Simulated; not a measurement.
# CeO2/CaF2: short-period superlattices, part 5 of 5

Wanted: band edges and complex bands along the stacking of CeO2/CaF2. The crystals are CeO2 fluorite(111) and CaF2 fluorite(111), on a common net of side 3.878 Å (+0.4 % and -0.5 % against typed lattice constants near PBE's). Layer spacings come from each crystal relaxed along the normal on that net, and the joins take bond lengths estimated from both crystals. The stacks are then relaxed. The first steps treat the bulk crystals alone.

PBE DFT, plane waves, PAW files (the session's first sound run).

So far. Step 13 (Band edges of the superlattice, atomic layers of each …): Between step 7 and this run (24 atoms and atomic layers of each crystal 12×12) the value for the gap on the k-mesh moves from 2.09 eV to 1.94 eV. Step 14 (Minibands and complex bands along the stacking, atomic …): At +0.95 eV, the grid energy nearest the filling level (the middle of the gap on the SCF mesh), the slowest state at the listed wavevectors decays with κ = 0.531 Å⁻¹, its amplitude falling by e over 1.9 Å.

## Step 15: A check of the settings: scf.algorithm = "density_mixing"

This step: PBE DFT, plane waves, PAW files; complex bands by layer matching along the plane's normal; changed: scf.algorithm = "density_mixing".

This run repeats an earlier one, its twin (the minibands run), with one setting changed (scf.algorithm; files written aside). It is meant to test whether the numerical route changes the result or only the time.

File input.yaml:

```yaml
crystal:
  lattice:
    - [3.878, 0.0, 0.0]
    - [-1.939, 3.3584465159, 0.0]
    - [-1.939, 1.119482172, 25.3561839147]
  atoms:
    - { symbol: O, position: [0.0004468715, -0.0004468715, 0.0013412215] }
    - { symbol: Ce, position: [0.3439523896, 0.6560476104, 0.0318574764] }
    - { symbol: O, position: [0.6875720632, 0.3124279368, 0.0627164997] }
    - { symbol: O, position: [0.374690304, 0.625309696, 0.1240711058] }
    - { symbol: Ce, position: [0.7183446102, 0.2816553898, 0.1550339413] }
    - { symbol: O, position: [0.0619460357, -0.0619460357, 0.1858381109] }
    - { symbol: O, position: [0.749232365, 0.250767635, 0.2476970912] }
    - { symbol: Ce, position: [0.0928337905, -0.0928337905, 0.2785012608] }
    - { symbol: O, position: [0.4364880967, 0.5635119033, 0.3094640963] }
    - { symbol: O, position: [0.1236063375, -0.1236063375, 0.3708187024] }
    - { symbol: Ce, position: [0.4672260111, 0.5327739889, 0.4016777257] }
    - { symbol: O, position: [0.8107315291, 0.1892684709, 0.4321939806] }
    - { symbol: F, position: [0.4996525283, 0.5003474717, 0.4989574924] }
    - { symbol: Ca, position: [0.8428940815, 0.1571059185, 0.5286821959] }
    - { symbol: F, position: [0.1866569862, -0.1866569862, 0.5599709751] }
    - { symbol: F, position: [0.8742994325, 0.1257005675, 0.6228981592] }
    - { symbol: Ca, position: [0.2180484268, -0.2180484268, 0.6541452405] }
    - { symbol: F, position: [0.5618161559, 0.4381838441, 0.6854485222] }
    - { symbol: F, position: [0.2493622448, -0.2493622448, 0.7480866799] }
    - { symbol: Ca, position: [0.5931299739, 0.4068700261, 0.7793899616] }
    - { symbol: F, position: [0.9368789682, 0.0631210318, 0.8106370429] }
    - { symbol: F, position: [0.6245214145, 0.3754785855, 0.873564227] }
    - { symbol: Ca, position: [0.9682843192, 0.0317156808, 0.9048530062] }
    - { symbol: F, position: [0.3115258724, -0.3115258724, 0.9345777097] }
kpoints:
  mp_grid: { grid: [8, 8, 2] }
scf:
  occupations: { method: fixed }
  max_iter: 120
  algorithm: density_mixing
hamiltonian:
  xc: pbe
output:
  eigenvalues: true
  transmission:
    leads: [[0, 0]]
    kpoints: [[0.0, 0.0], [-0.5, 0.0]]
    e_range: [-1.5, 3.44]
    de: 0.07
```

Started as:

```console
dft run input.yaml --threads 4 --pin off --max-ram 10240MiB --backend cpu --events-out ev --progress --plain --runs-dir out
```

Numbers of over 12 decimals in the logs are rounded to 6 here.

What it wrote:

```text
[...]
Crystal: 24 atoms, lattice volume = 330.240 Å³
Basis set: ecut = 420 eV, 6535 PW (Γ)
Bands: 120, of which v1, the nominal top of the filled ones, is band 96 counted from 1 (95 counted from 0)
Symmetry: 4 space group operations
k-points: 42 of 128
[...]
SCF iter   1: F=—  HF=-44622.182161 eV  |F-HF|=—  |Δ(HF+E_count)|=         —  Δρ=4.08e-3  dr2=1.39e-1  ethr=1.77e-3  ⟨swp⟩=4.3  Hψ=15793  notcnv=0  defer=489
[...]
SCF iter  13: F=-44622.162713 eV  HF=-44622.162713 eV  |F-HF|=9.31e-10  |Δ(HF+E_count)|=   2.91e-8  Δρ=2.26e-6  dr2=2.25e-8  ethr=5.21e-11  ⟨swp⟩=8.0  Hψ=21557  notcnv=0
SCF 1 converged in 13 iterations: F = -44622.162713 eV  dr2 = 2.25e-8
[...]
transmission: 40 of 80 steps passed
transmission: 80 of 80 steps passed
SCF converged after 13 iterations
Free energy (F): -44622.162713 eV
[...]
Internal energy: -44622.162713 eV  (E = F + TS)
E sigma→0 (E₀):  -44622.162713 eV
Fermi energy:    7.736981 eV
[...]
--- Band table (eV; the first three rows and the last of 42) ---
  k-point 0: bands = [... 92 lower, 7.3032, 7.3032, 7.3132, 7.3132, 9.7148, 9.8072, 9.8072, 9.8149, ... 20 higher]
  k-point 1: bands = [... 92 lower, 7.3032, 7.3032, 7.3133, 7.3133, 9.7149, 9.8072, 9.8072, 9.8149, ... 20 higher]
  k-point 2: bands = [... 92 lower, 7.3509, 7.3924, 7.4888, 7.5499, 9.7218, 9.7973, 9.8091, 9.8188, ... 20 higher]
  k-point 41: bands = [... 92 lower, 7.2708, 7.2974, 7.4543, 7.4833, 9.6748, 9.7148, 9.7157, 9.7614, ... 20 higher]
--- Transmission ---
  basis      : 121 plane waves across, 40 finite elements along
  points     : 2, as listed
[...]
channels       : 0.000000e0 a spin
[...]
slowest decay  : 0.5312 /Å at (0.0000, 0.0000)
```

It took 40 s on 4 threads of Intel Xeon Platinum 8488C (Sapphire Rapids), shared host; peak memory 1.8 GiB.

Lower lead, k parallel (0, 0); values up to 0.7107 1/Å, a degenerate pair printed once or twice; energies at which all values exceed this have no row. Im kz of the slowest decaying states against energy, zero at the highest filled level on the SCF mesh:

```csv
energy (eV),decay 1 (Å⁻¹),decay 2 (Å⁻¹),decay 3 (Å⁻¹),decay 4 (Å⁻¹)
-1.50,0.169,0.581,0.610,-
-1.29,0.232,0.576,0.605,-
-1.08,0.210,0.476,0.510,0.610
-0.94,0.194,0.511,0.555,0.602
-0.73,0.250,0.500,0.500,0.563
-0.52,0.339,0.492,0.594,-
-0.31,0.411,0.584,0.612,-
-0.10,0.452,0.627,-,-
-0.03,0.462,0.631,-,-
0.04,0.471,0.635,-,-
0.25,0.494,0.644,-,-
0.46,0.511,0.652,-,-
0.67,0.523,0.658,-,-
0.88,0.530,0.664,-,-
1.02,0.531,0.668,-,-
1.23,0.526,0.676,-,-
1.44,0.507,0.690,-,-
1.65,0.468,0.680,-,-
1.86,0.388,0.686,-,-
2.00,0.276,0.697,-,-
2.21,0.301,0.579,-,-
2.42,0.305,0.542,-,-
2.63,0.303,0.376,0.626,0.626
2.84,0.320,0.518,0.554,-
2.98,0.378,0.571,0.641,-
3.19,0.410,0.616,0.688,-
3.40,0.422,0.649,-,-
```

Lower lead, k parallel (-0.5, 0); values up to 0.7107 1/Å, a degenerate pair printed once or twice; energies at which all values exceed this have no row. The Im kz of the slowest decaying states by energy, zero at the highest filled level on the SCF mesh:

```csv
energy (eV),decay 1 (Å⁻¹),decay 2 (Å⁻¹),decay 3 (Å⁻¹),decay 4 (Å⁻¹)
-1.5000,0.264,0.309,0.390,0.628
-1.2200,0.232,0.459,0.500,0.504
-1.0100,0.187,0.369,0.526,0.533
-0.7300,0.334,0.535,0.630,-
-0.5200,0.299,0.409,0.646,0.686
-0.2400,0.421,0.458,0.601,0.668
-0.0300,0.546,0.655,-,-
0.2500,0.603,0.698,-,-
0.5300,0.647,0.709,-,-
0.7400,0.661,0.697,-,-
1.0200,0.677,-,-,-
1.2300,0.691,-,-,-
1.4400,0.708,-,-,-
1.7900,0.704,-,-,-
2.0000,0.422,0.594,0.594,0.702
2.2800,0.448,0.554,0.622,-
2.4900,0.418,0.495,0.661,0.709
2.7700,0.476,0.584,-,-
2.9800,0.480,0.544,0.588,-
3.2600,0.575,0.605,-,-
```

The energy agrees with the twin's within 2e-6 eV and the result to the printed digits, after as many cycles: the change makes no difference here.

## Step 16: Summary of results

- gap, 3+9 layers: 2.07 eV
- gap, 3+12 layers: 2.07 eV
- gap, 12+12 layers: 1.94 eV
- least decay at +1.02 eV, listed points, 3+9 layers: 0.59 Å⁻¹
- least decay at +1.02 eV, listed points, 3+12 layers: 0.599 Å⁻¹
- least decay at +0.95 eV, listed points, 12+12 layers: 0.531 Å⁻¹

The gap is smallest for 12+12 layers and largest for 3+9, a spread of 0.14 eV (1.94 to 2.07 eV). Both layers differ between these two. Thickening the second crystal alone, from 9 to 12 planes, takes the gap from 2.07 to 2.07 eV. A semilocal functional narrows gaps.

[Logs are printed without paths, hosts, clocks, repeated set-up lines and the standing remarks that a program may print on its own settings, such as how far it seeks lower states.]

[Hosts, paths, dates, database ids (printed as entryN), source tags and the programs' standing remarks are cut or masked in the printed files.]
